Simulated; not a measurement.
## Ta2CS2 MXene under honeycomb GaN, AB: dipole of the cell against applied field, fitted and tested on a withheld row

System: Ta2CS2 MXene under honeycomb GaN, AB, 2 S, 2 Ta, 1 C, 1 N and 1 Ga in the cell. Cell as run: a = 3.243, b = 3.243, c = 26.629 Å, angles 90.0, 90.0, 120.0°, 7 atoms. From the study “Stack of Ta2CS2 MXene under honeycomb GaN, shifted by a third of the diagonal in a perpendicular field”.

Method: plane-wave DFT, PBE-D4, built-in PAW; response to a field along the normal, atoms held. The program's warnings: xc potential rough in thin density. There is no gap over 0.03 eV, with or without the field. The main runs have no spin polarisation; a magnetic state could lie lower and would change these results. Spin-orbit coupling is left out, which matters for the bands of elements this heavy.

Results; the value marked ? is withheld:

```
applied field (V/Å)  dipole of the cell (e·Å)
              -0.25                   -0.1319
              -0.03                   -0.0148
                  0                    0.0012
               0.03                    0.0173
               0.15                         ?
               0.25                    0.1350
```

Fit the rows given and predict the dipole of the cell at applied field = 0.15 V/Å.

**Law.** In a weak field the induced dipole is proportional to the field, so the points should lie on a straight line whose intercept is the permanent dipole. In symbols, p = c0 + c1 F, with dipole of the cell in e·Å.

**Fit.** Least squares on 5 rows: the means are 0 for F and 0.00136 for the value; the sums about the means are Sxx = 0.1268 and Sxy = 0.067688. So c1 = Sxy/Sxx = 0.533817 and c0 = 0.00136 − c1 × 0 = 0.00136.

```csv
applied field (V/Å),computed,fit,computed − fit
-0.25,-0.1319,-0.13209,0.00019
-0.03,-0.0148,-0.01465,-0.00015
0,0.0012,0.00136,-0.00016
0.03,0.0173,0.01737,-0.00007
0.25,0.1350,0.13481,0.00019
```

The slope, 0.534 e Å²/V, is the response of the cell; times 14.40 eV Å it is a polarisability volume α of 7.69 Å³. Over the cell's area of 9.111 Å², 4πα/A = 10.6 Å, which in a slab model is d (1 − 1/ε).

**Prediction.** At applied field = 0.15 V/Å the law predicts 0.08143 e·Å. The computed value is 0.0814 e·Å, within one unit of its last digit of the prediction. The row lies between fitted rows, so this is an interpolation. The miss is of the size of the rounding of the printed values.

Measured cost of this study's runs, whether or not they are used above (PBE-D4, Ta2GaCS2N, 7 atoms, k-mesh 18×18×1, cutoff 420 eV), all on 2 threads of AMD EPYC 7B13 (Zen 3), shared host:

| run | runs | wall time |
| --- | --- | --- |
| SCF, bands and DOS | 2 | 69 to 75 s each |
| SCF and bands | 4 | 33 to 35 s each |

[Logs are printed without paths, hosts, clocks, repeated set-up lines and the standing remarks that a program may print on its own settings, such as how far it seeks lower states.]

[Hosts, paths, dates, database ids (printed as entryN), source tags and the programs' standing remarks are cut or masked in the printed files.]

[Maps of the electrostatic potential energy from the program leave out the sawtooth potential of an applied field or a dipole correction, so their vacuum need not be flat; planar profiles and work functions include it.]
